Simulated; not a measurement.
Entries from a set of simulations; values are calculated unless marked as measured.

**Nb2NF2 monolayer: phonons and vibrational spectra**

The cell holds 5 atoms: 1 N, 2 Nb and 2 F. Cell: a = 3.274 Å, b = 3.274 Å, c = 33.200 Å, α = 90.0°, β = 90.0°, γ = 120.0°. Vacuum lies along c.

```
method                                                  : DFT PBE, scalar-relativistic, plane waves, PAW
program                                                 : unnamed code
settings of one run                                     : cutoff 420 eV, 12×12×1 k-mesh, 6×6×1 q-mesh, Methfessel-Paxton occupations, smearing width 0.15 eV
cost                                                    : 5 runs, 19 min in all on 8 threads of Arm Neoverse V1, shared host (the runs of this entry)
notes                                                   : Values taken over the cell’s volume include its vacuum. The program’s warnings: symmetry narrowed by fft grid and vibrations at or below zero. With no gap, or one that is small against the smearing, the frequencies hang on the k mesh and the smearing, most of all near Kohn anomalies. The phonon runs are without spin polarisation, although the cell has an odd electron count. In a sheet or slab the interpolated bending branch near Γ is rough, since the rotational sum rule isn’t imposed. The starting cell was built on a prototype and not taken from a measurement. [rest of the remark cut]
space group after relaxation (within 0.01 Å)            : P-3m1
area per atom                                           : 1.86 Å²
electronic character                                    : no gap on this mesh
highest optical mode at the zone centre (no LO-TO term) : 626 cm⁻¹
lowest optical zone-centre mode                         : 154 cm⁻¹
lowest mode on the q mesh (acoustic modes at Γ apart)   : -163 cm⁻¹
highest frequency on the path or at a solved wavevector : 643 cm⁻¹
imaginary modes on the 6×6×1 q mesh                     : yes
```

Modes are clearly imaginary (beyond 10i cm⁻¹) at 6 of the 7 irreducible wavevectors, most at q = (0, -0.5, 0) (163.4i cm⁻¹), so this structure is not a minimum of the energy. The optical modes at Γ span 154 to 626 cm⁻¹.

[Logs are printed without paths, hosts, clocks, repeated set-up lines and the standing remarks that a program may print on its own settings, such as how far it seeks lower states.]

[Hosts, paths, dates, database ids (printed as entryN), source tags and the programs' standing remarks are cut or masked in the printed files.]
